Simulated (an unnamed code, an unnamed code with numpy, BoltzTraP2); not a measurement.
# Band extrema and thermoelectric coefficients of KAgF2 (invented, alpha-NaFeO2 type), part 2 of 3

Aim: where do the bands of KAgF2 (invented, alpha-NaFeO2 type) have their extrema, how heavy are electrons and holes, and what Seebeck coefficient follows?

unnamed code; DFT PBE, scalar-relativistic, plane waves, PAW.

So far, gap on the ground-state mesh (eV): step 2 (a first look on a coarse mesh) 1.87; step 3 (relaxing cell and atoms, k-mesh 9×9×9, smearing width 0.02 eV) 1.80. The relaxed cell has a = 3.718, c = 17.695 Å (conventional setting).

## Step 4: Tighter thresholds

The runs that follow take small differences, which need a base closer to rest than an ordinary relaxation gives.

Contents of input.yaml:

```yaml
crystal:
  lattice:
    - [1.8591995496, 1.0734091964, 5.898168424]
    - [-1.8591995496, 1.0734091964, 5.898168424]
    - [0.0, -2.1468188849, 5.8981683344]
  atoms:
    - { symbol: K, position: [1.0, 0.0, 0.0] }
    - { symbol: Ag, position: [0.5, 0.5, 0.5] }
    - { symbol: F, position: [0.2445780475, 0.2445780475, 0.2445780475] }
    - { symbol: F, position: [0.7554219525, 0.7554219525, 0.7554219525] }
kpoints:
  mp_grid: { grid: [9, 9, 9] }
hamiltonian:
  xc: pbe
scf:
  occupations: { method: fixed }
output:
  forces: true
  stress: true
  eigenvalues: true
relax:
  adjacent_minimum: "off"
  f_tol: 0.001
  max_steps: 60
  cell: { stress_tol: 0.01 }
```

Started as:

```console
$ dft run input.yaml --threads 2 --pin off --max-ram 5120MiB --backend cpu --events-out ev --progress --plain --runs-dir out
```

Numbers of over 12 decimals in the logs are rounded to 6 here.

The log of the run:

```text
[...]
Crystal: 4 atoms, lattice volume = 70.625 Å³
Basis set: ecut = 420 eV, 1399 PW (Γ), FFT grids on a1−a3, a2−a3, a3, exchange–correlation on 50×50×90 points (8 copies of the dense FFT grid, shifted against one another)
Bands: 26, of which v1, the nominal top of the filled ones, is band 21 counted from 1 (20 counted from 0)
Symmetry: 12 space group operations
[...]
--- Relaxed structure (3 steps of the walk, 3 accepted, 1 SCFs on fresh bases) ---
[...]
cell:  # Å, volume = 70.6637 Å³
    - [1.860183, 1.073977, 5.895145]
    - [-1.860183, 1.073977, 5.895145]
    - [0, -2.147954, 5.895145]
  atoms:
    - { symbol: K, position: [1.0, -5.551115123125783e-17, 1.1102230246251565e-16] }
    - { symbol: Ag, position: [0.5, 0.5, 0.5] }
    - { symbol: F, position: [0.244564, 0.244564, 0.244564] }
    - { symbol: F, position: [0.755436, 0.755436, 0.755436] }
[key lines of the parts left out:]
SCF converged after 5 iterations
Free energy (F): -10746.760055 eV
Fermi energy:    5.157527 eV
P = ⅓ Tr σ = 0.0000 GPa (0.000 kbar)
```

Wall time 18 s (2 threads of Arm Neoverse V2, shared host); peak memory 0.43 GiB.

Little changed from the start: no atom moved by 0.005 Å and no cell edge by 0.1 %.

Numbers from this step:

```yaml
free_energy: -10746.7601 eV
pressure: 2.65e-5 GPa
volume_per_atom: 17.67 Å³
gap_on_the_ground_state_mesh: 1.799 eV
```

## Step 5: Bands over the whole zone

Transport needs the bands over the whole zone. They are solved at fixed density on 18×18×18 points, with empty bands.

Contents of input.yaml:

```yaml
crystal:
  lattice:
    - [1.8601827251, 1.0739768331, 5.8951448324]
    - [-1.8601827251, 1.0739768331, 5.8951448324]
    - [0.0, -2.1479541582, 5.8951447428]
  atoms:
    - { symbol: K, position: [1.0, 0.0, 0.0] }
    - { symbol: Ag, position: [0.5, 0.5, 0.5] }
    - { symbol: F, position: [0.2445644565, 0.2445644565, 0.2445644565] }
    - { symbol: F, position: [0.7554355435, 0.7554355435, 0.7554355435] }
kpoints:
  mp_grid: { grid: [9, 9, 9] }
  band_path:
    path:
      - [[0.0, 0.0, 0.0], [0.5, 0.5, 0.5], [0.81120698, 0.18879302, 0.5]]
      - [[0.5, -0.18879302, 0.18879302], [0.5, 0.0, 0.0], [0.0, 0.0, 0.0], [0.34439651, -0.34439651, 0.0]]
      - [[0.65560349, 0.0, 0.34439651], [0.5, 0.0, 0.5], [0.0, 0.0, 0.0]]
    npoints: 8
hamiltonian:
  xc: pbe
scf:
  occupations: { method: gaussian, width: 0.01 }
  n_extra_bands: 10
output:
  eigenvalues: true
  boltztrap: { nscf_kmesh: [18, 18, 18] }
checkpoint:
  read: start.run
  write: ck
  compress: false
  write_wavefunctions: false
  write_every: 100000
```

The log of the run:

```text
Warning: checkpoint.read: basis.xc_grid differs: saved 2, current 1 (points along each axis for each point of the dense box; where the key is left out runs that use forces, runs that use the stress, dielectric runs by a finite field, finite-displacement phonons, runs of phonons.displacement_patterns under a GGA or a meta-GGA, phonons by method: dfpt, dielectric runs by the response, runs on support functions, runs on [...]
[...]
Crystal: 4 atoms, lattice volume = 70.664 Å³
Basis set: ecut = 420 eV, 1399 PW (Γ), FFT grids on a1−a3, a2−a3, a3
Bands: 31, of which v1, the nominal top of the filled ones, is band 21 counted from 1 (20 counted from 0)
Symmetry: 12 space group operations
[...]
k-points: 85 of 729
[...]
SCF iter   3: F=-10746.760120 eV  HF=-10746.760120 eV  |F-HF|=1.46e-11  |Δ(HF+E_count)|=  4.11e-10  Δρ=1.39e-7  dr2=8.92e-12  ethr=1.00e-12  ⟨swp⟩=1.0  Hψ=6379  notcnv=0
SCF 1 converged in 3 iterations: F = -10746.760120 eV  dr2 = 8.92e-12
[...]
NSCF: frozen V_eff on 59 k-points
[...]
SCF converged after 3 iterations
Free energy (F): -10746.760120 eV
[...]
Internal energy: -10746.760120 eV  (E = F + TS)
E sigma→0 (E₀):  -10746.760120 eV
Fermi energy:    6.057043 eV
[...]
--- Band table (eV; the first three rows and the last of 85) ---
  k-point 0: bands = [... 17 lower, 4.1357, 4.2673, 5.0793, 5.0793, 6.9565, 11.9562, 12.4134, 14.7814, ... 6 higher]
  k-point 1: bands = [... 17 lower, 4.1906, 4.2898, 5.0720, 5.0834, 7.2815, 11.9731, 12.6099, 14.6824, ... 6 higher]
  k-point 2: bands = [... 17 lower, 4.2967, 4.3485, 4.9950, 5.0999, 8.0796, 11.9918, 13.1417, 14.6071, ... 6 higher]
  k-point 84: bands = [... 17 lower, 4.1922, 4.2723, 5.0509, 5.1281, 8.0313, 10.3470, 13.1234, 14.3356, ... 6 higher]
```

Run time: 26 s. Hardware: 2 threads; peak memory 0.74 GiB; 45 s of CPU time.

The electronic bands at the labelled points (eV, zero at the Fermi level of the run; v1 is the highest filled band, c1 the lowest empty one):

```tsv
point	v4	v3	v2	v1	c1	c2	c3
Γ	-1.92	-1.79	-0.98	-0.98	0.90	5.90	6.36
halfway	-1.92	-1.80	-0.95	-0.95	1.29	4.82	6.81
T	-1.91	-1.81	-0.92	-0.92	1.82	3.98	6.90
halfway	-1.82	-1.67	-1.14	-0.94	2.78	5.44	7.39
H2	-1.68	-1.66	-1.07	-1.02	4.79	6.71	7.01
jump to H0	-1.68	-1.66	-1.07	-1.02	4.79	6.71	7.01
halfway	-1.67	-1.65	-1.10	-1.00	4.65	6.00	6.20
L	-1.64	-1.64	-1.11	-0.90	4.49	5.43	5.88
halfway	-1.74	-1.69	-1.09	-0.95	2.26	5.93	7.25
Γ	-1.92	-1.79	-0.98	-0.98	0.90	5.90	6.36
halfway	-1.79	-1.65	-1.06	-1.01	2.71	6.16	7.22
S0	-1.67	-1.66	-1.07	-1.03	4.82	6.68	7.02
jump to S2	-1.67	-1.66	-1.07	-1.03	4.82	6.68	7.02
halfway	-1.66	-1.65	-1.12	-0.95	4.52	6.19	7.08
F	-1.64	-1.64	-1.16	-0.93	4.36	5.88	6.77
halfway	-1.74	-1.70	-1.03	-0.92	2.38	5.95	6.86
Γ	-1.92	-1.79	-0.98	-0.98	0.90	5.90	6.36
```

The path shows an indirect gap of 1.80 eV (valence top at L, conduction bottom at Γ). The least direct gap is 1.88 eV.

## Step 6: Curvature at the band edges

The curvature is taken from levels at small steps around each extremum, in 13 directions and at two step lengths.

input.yaml, the sections that differ from step 5:

```yaml
kpoints:
  mp_grid: { grid: [9, 9, 9] }
output:
  eigenvalues: true
  eigenstates:
    kpoints:
      - [0.0, 0.0, 0.0]
      - [0.002368458, -0.002368458, 0.0]
      - [0.00136743, 0.00136743, -0.00273486]
      - [0.007505932, 0.007505932, 0.007505931]
      - [0.002641672, -0.000707834, -0.001933838]
      - [0.000707834, -0.002641672, 0.001933838]
      - [0.006982248, 0.003632742, 0.005307495]
      - [-0.003632742, -0.006982248, -0.005307495]
      [... 151 more points cut here ...]
# crystal, hamiltonian, scf, checkpoint: as in step 5
```

The log of the run:

```text
[...]
Crystal: 4 atoms, lattice volume = 70.664 Å³
Basis set: ecut = 420 eV, 1399 PW (Γ), FFT grids on a1−a3, a2−a3, a3
Bands: 31, of which v1, the nominal top of the filled ones, is band 21 counted from 1 (20 counted from 0)
Symmetry: 12 space group operations
[...]
k-points: 85 of 729
[...]
SCF iter   3: F=-10746.760120 eV  HF=-10746.760120 eV  |F-HF|=1.46e-11  |Δ(HF+E_count)|=  4.11e-10  Δρ=1.39e-7  dr2=8.92e-12  ethr=1.00e-12  ⟨swp⟩=1.0  Hψ=6379  notcnv=0
SCF 1 converged in 3 iterations: F = -10746.760120 eV  dr2 = 8.92e-12
[...]
SCF converged after 3 iterations
Free energy (F): -10746.760120 eV
[...]
Internal energy: -10746.760120 eV  (E = F + TS)
E sigma→0 (E₀):  -10746.760120 eV
Fermi energy:    6.057043 eV
[...]
--- Band table (eV; the first three rows and the last of 85) ---
  k-point 0: bands = [... 17 lower, 4.1357, 4.2673, 5.0793, 5.0793, 6.9565, 11.9562, 12.4134, 14.7814, ... 6 higher]
  k-point 1: bands = [... 17 lower, 4.1906, 4.2898, 5.0720, 5.0834, 7.2815, 11.9731, 12.6099, 14.6824, ... 6 higher]
  k-point 2: bands = [... 17 lower, 4.2967, 4.3485, 4.9950, 5.0999, 8.0796, 11.9918, 13.1417, 14.6071, ... 6 higher]
  k-point 84: bands = [... 17 lower, 4.1922, 4.2723, 5.0509, 5.1281, 8.0313, 10.3470, 13.1234, 14.3356, ... 6 higher]
```

Run time: 11 s. Hardware: 2 threads; peak memory 0.41 GiB; 18 s of CPU time.

This step gave:

* gap: 1.796 eV
* least direct gap at the extrema: 1.877 eV

Principal masses from central differences at 0.008 and 0.03 1/Å; none where several bands meet, where no mass tensor could be fitted or where the gap at the point is too small for a parabola. Band extrema:

```tsv
band	point	k1	k2	k3	valleys in the zone	degeneracy	E - E_VBM (eV)	direct gap there (eV)	m1 (m_e)	m2 (m_e)	m3 (m_e)	DOS mass of one valley (m_e)	conductivity mass (m_e)	non-parabolicity (1/eV)
conduction	Γ	0	0	0	1	1	1.796	1.877	0.535	0.536	0.609	0.559	0.558	-
valence	L	0	0	-0.5	3	1	0	5.382	2.49	6.27	44.8	8.88	5.14	-
valence	T	-0.5	-0.5	-0.5	1	2	-0.0182	2.733	-	-	-	-	-	-
```

Cartesian directions of the cell. Directional masses, by row:

```tsv
band	point	branch from the edge	offset from the edge (eV)	m along 100 (m_e)	m along 010 (m_e)	m along 001 (m_e)	m along 110 (m_e)	m along 101 (m_e)	m along 011 (m_e)	m along 111 (m_e)
conduction	Γ	1	0	0.536	0.535	0.609	0.535	0.57	0.569	0.558
valence	L	1	0	2.49	8.93	14.3	3.88	4.24	6.39	4.21
valence	T	1	0	12.8	13.1	6.95	13.2	11.4	5.44	25
valence	T	2	0	1.62	1.63	6.95	1.62	2.49	3.31	1.93
```

The band alignment (eV, zero at the valence-band maximum):

```tsv
	energy (eV)
conduction Γ	1.80
valence L	0.00
valence T	-0.02
valence T	-0.02
```

The refined gap is 1.796 eV, within a few meV of the value on the ground-state mesh.

## Step 7: Transport from the interpolated bands

The bands are interpolated by star functions and summed on a fine mesh. With rigid bands and one relaxation time τ, the Seebeck coefficient is free of τ and the conductivities scale with it.

This step: DFT PBE, scalar-relativistic, plane waves, PAW (unnamed code with numpy post-processing).

This step gave:

```
hole density-of-states mass at 300 K     : 31.7 m_e, all valleys
electron density-of-states mass at 300 K : 0.566 m_e, all valleys; rough where light
gap used                                 : 1.796 eV
```

Rigid bands, constant relaxation time; rows that the mesh does not resolve are left out; y agrees with x. Transport, by row, the first 40 of 48 rows:

```tsv
T (K)	doping (cm^-3, + holes)	mu - E_VBM (eV)	S x (uV/K)	S z (uV/K)	sigma/tau x (1/(Ω m s))	sigma/tau z (1/(Ω m s))	kappa_e/tau x (W/(m K s))	kappa_e/tau z (W/(m K s))	S² sigma/tau x (W/(m K² s))	S² sigma/tau z (W/(m K² s))	R_H, B along z (cm³/C)	Lorenz number (1e-8 V²/K²)	conductivity mass (m_e)	minority/majority carriers	mean S with tau ~ 1/DOS (uV/K)
300	-1.00e21	2.367	-19.3	-15.3	4.25e19	3.15e19	3.09e14	2.27e14	1.58e10	7.34e9	-0.00625	2.42	0.726	7.60e-40	-6.7
300	-3.00e20	2.07	-39.4	-37.4	1.42e19	1.18e19	1.01e14	8.35e13	2.21e10	1.65e10	-0.0208	2.37	0.63	2.60e-34	-21.9
300	-1.00e20	1.928	-77.1	-75.6	4.98e18	4.25e18	3.33e13	2.83e13	2.96e10	2.43e10	-0.0624	2.23	0.595	1.80e-31	-50.4
300	-3.00e19	1.847	-146.2	-145.1	1.53e18	1.32e18	9.31e12	7.98e12	3.26e10	2.78e10	-0.208	2.03	0.58	1.40e-29	-109.4
300	-1.00e19	1.803	-228	-227	5.13e17	4.44e17	2.96e12	2.54e12	2.66e10	2.29e10	-0.624	1.92	0.575	2.30e-28	-185.2
300	-3.00e18	1.766	-326.7	-325.8	1.54e17	1.34e17	8.68e11	7.46e11	1.65e10	1.42e10	-2.08	1.87	0.573	3.20e-27	-281.1
300	-1.00e18	1.736	-419.9	-419	5.15e16	4.47e16	2.87e11	2.47e11	9.07e9	7.85e9	-6.24	1.86	0.573	3.10e-26	-373.3
300	-1.00e17	1.676	-617.6	-616.8	5.15e15	4.47e15	2.87e10	2.46e10	1.96e9	1.70e9	-62.4	1.85	0.572	3.20e-24	-570.6
300	1.00e17	0.2768	1084	1091	2.66e14	7.97e13	6.41e8	2.17e8	3.13e8	94900000	57	0.816	13.8	3.20e-24	1068
300	1.00e18	0.2173	885.4	892.6	2.66e15	7.97e14	6.41e9	2.17e9	2.09e9	6.35e8	5.7	0.816	13.8	3.20e-26	869.9
300	3.00e18	0.1889	790.7	797.9	7.99e15	2.39e15	1.92e10	6.51e9	4.99e9	1.52e9	1.9	0.816	13.8	3.50e-27	775.3
300	1.00e19	0.1578	687	694.2	2.66e16	7.97e15	6.41e10	2.17e10	1.26e10	3.84e9	0.57	0.816	13.8	3.20e-28	671.5
300	3.00e19	0.1293	592.3	599.5	7.98e16	2.39e16	1.92e11	6.51e10	2.80e10	8.59e9	0.19	0.817	13.8	3.50e-29	577
300	1.00e20	0.0981	488.6	495.8	2.65e17	7.95e16	6.40e11	2.17e11	6.33e10	1.95e10	0.0571	0.818	13.9	3.20e-30	473.6
300	3.00e20	0.0693	393.9	401.1	7.90e17	2.37e17	1.91e12	6.50e11	1.23e11	3.81e10	0.0191	0.821	14	3.50e-31	380.1
300	1.00e21	0.037	290.2	297.3	2.57e18	7.74e17	6.30e12	2.16e12	2.17e11	6.85e10	0.00577	0.831	14.3	3.00e-32	280.2
600	-1.00e21	2.362	-38.6	-29.7	4.23e19	3.10e19	6.06e14	4.24e14	6.31e10	2.73e10	-0.00625	2.36	0.732	1.60e-19	-13.6
600	-3.00e20	2.061	-76.7	-72.6	1.41e19	1.16e19	1.89e14	1.51e14	8.28e10	6.09e10	-0.0208	2.22	0.638	1.80e-16	-45.4
600	-1.00e20	1.911	-137.3	-134.2	4.90e18	4.14e18	6.03e13	4.97e13	9.23e10	7.46e10	-0.0625	2.04	0.606	9.60e-15	-97.9
600	-3.00e19	1.812	-225.2	-222.6	1.50e18	1.28e18	1.73e13	1.43e13	7.58e10	6.33e10	-0.208	1.91	0.594	2.20e-13	-180
600	-1.00e19	1.744	-314.8	-312.3	5.01e17	4.29e17	5.64e12	4.70e12	4.96e10	4.19e10	-0.625	1.86	0.591	2.40e-12	-267.3
600	-3.00e18	1.678	-416.7	-414.3	1.51e17	1.29e17	1.68e12	1.40e12	2.61e10	2.22e10	-2.08	1.84	0.589	2.90e-11	-368.2
600	-1.00e18	1.62	-510.8	-508.4	5.02e16	4.31e16	5.59e11	4.66e11	1.31e10	1.11e10	-6.25	1.84	0.589	2.70e-10	-462
600	-1.00e17	1.5	-709	-706.6	5.02e15	4.31e15	5.58e10	4.66e10	2.53e9	2.15e9	-62.5	1.84	0.589	2.70e-8	-660.1
600	1.00e17	0.5996	1117	1132	1.67e14	5.46e13	5.14e8	2.42e8	2.08e8	70000000	75.6	0.545	21.7	2.70e-8	-
600	1.00e18	0.4806	918.6	933.9	1.67e15	5.46e14	5.14e9	2.41e9	1.41e9	4.76e8	7.56	0.544	21.7	2.70e-10	935
600	3.00e18	0.4238	823.9	839.2	5.01e15	1.64e15	1.54e10	7.22e9	3.40e9	1.15e9	2.52	0.544	21.7	3.00e-11	840.3
600	1.00e19	0.3615	720.1	735.4	1.67e16	5.46e15	5.14e10	2.41e10	8.66e9	2.95e9	0.756	0.544	21.8	2.70e-12	736.6
600	3.00e19	0.3047	625.4	640.8	5.01e16	1.64e16	1.54e11	7.22e10	1.96e10	6.72e9	0.252	0.544	21.8	3.00e-13	641.9
600	1.00e20	0.2423	521.6	537	1.67e17	5.45e16	5.13e11	2.41e11	4.54e10	1.57e10	0.0757	0.545	21.8	2.70e-14	538.2
600	3.00e20	0.1851	426.7	442.2	4.98e17	1.63e17	1.54e12	7.23e11	9.07e10	3.19e10	0.0253	0.547	21.9	3.00e-15	443.6
600	1.00e21	0.1214	322.3	338	1.63e18	5.37e17	5.13e12	2.41e12	1.70e11	6.13e10	0.00764	0.555	22.2	2.60e-16	340
900	-1.00e21	2.353	-57.9	-42.3	4.19e19	3.00e19	8.81e14	5.59e14	1.41e11	5.38e10	-0.00626	2.27	0.743	1.10e-12	-21
900	-3.00e20	2.046	-109.7	-102.7	1.39e19	1.12e19	2.66e14	2.01e14	1.67e11	1.18e11	-0.0209	2.09	0.65	1.90e-10	-68.6
900	-1.00e20	1.883	-181.8	-176.4	4.80e18	4.00e18	8.53e13	6.69e13	1.59e11	1.24e11	-0.0626	1.94	0.622	4.70e-9	-135.3
900	-3.00e19	1.759	-276.1	-271.3	1.46e18	1.23e18	2.49e13	1.97e13	1.11e11	9.05e10	-0.209	1.86	0.611	7.70e-8	-226.3
900	-1.00e19	1.665	-367.9	-363.3	4.89e17	4.13e17	8.22e12	6.53e12	6.62e10	5.44e10	-0.626	1.84	0.608	7.80e-7	-316.9
900	-3.00e18	1.568	-470.6	-466	1.47e17	1.24e17	2.46e12	1.95e12	3.26e10	2.70e10	-2.09	1.83	0.607	9.00e-6	-419.2
900	-1.00e18	1.482	-565	-560.4	4.90e16	4.14e16	8.18e11	6.51e11	1.56e10	1.30e10	-6.25	1.82	0.606	8.20e-5	-513.4
900	-1.00e17	1.304	-762.1	-757.8	4.94e15	4.17e15	8.72e10	6.73e10	2.87e9	2.40e9	-62	1.91	0.606	0.0081	-711
```

Mean of the diagonal. The Seebeck coefficient by p-type doping:

```tsv
p-type doping (cm^-3)	300 K (μV/K)	600 K (μV/K)	900 K (μV/K)
1.0e17	1086	1122	420
1.0e18	888	924	925
3.0e18	793	829	840
1.0e19	689	725	737
3.0e19	595	630	643
1.0e20	491	527	539
3.0e20	396	432	444
1.0e21	293	328	340
```

The density of states has structure finer than the step of the table below, so its rows give means over 0.2 eV, whole bins alone (the curve runs from -1.5 to 3.28 eV). Peaks (eV: height): -1.00: 18.0, -0.74: 50.5, -0.22: 27.8, -0.04: 27.1.

Table of density of states by energy, zero at the valence-band maximum; means over each step:

```tsv
energy (eV)	density of states (states/eV/cell)
-1.4	0
-1.2	1.75
-1.0	10.3
-0.8	17.9
-0.6	0
-0.4	0
-0.2	10.8
0.0	9.17
0.2	0
0.4	0
0.6	0
0.8	0
1.0	0
1.2	0
1.4	0
1.6	0
1.8	0.0232
2.0	0.101
2.2	0.160
2.4	0.224
2.6	0.311
2.8	0.425
3.0	0.442
```

Settings: bands on 18×18×18 points, 3236 star functions (5 a point), sums on 120×120×120; no shift of the gap.

The thermal density-of-states mass of electrons, 0.57 mₑ, agrees with 0.56 mₑ from the curvature and the valley count.

[end of part 2 of 3]

[Launcher and loader lines and one remark on files are left out of these logs.]

[Logs are printed without paths, hosts, clocks, repeated set-up lines and the standing remarks that a program may print on its own settings, such as how far it seeks lower states.]

[Hosts, paths, dates, database ids (printed as entryN), source tags and the programs' standing remarks are cut or masked in the printed files.]
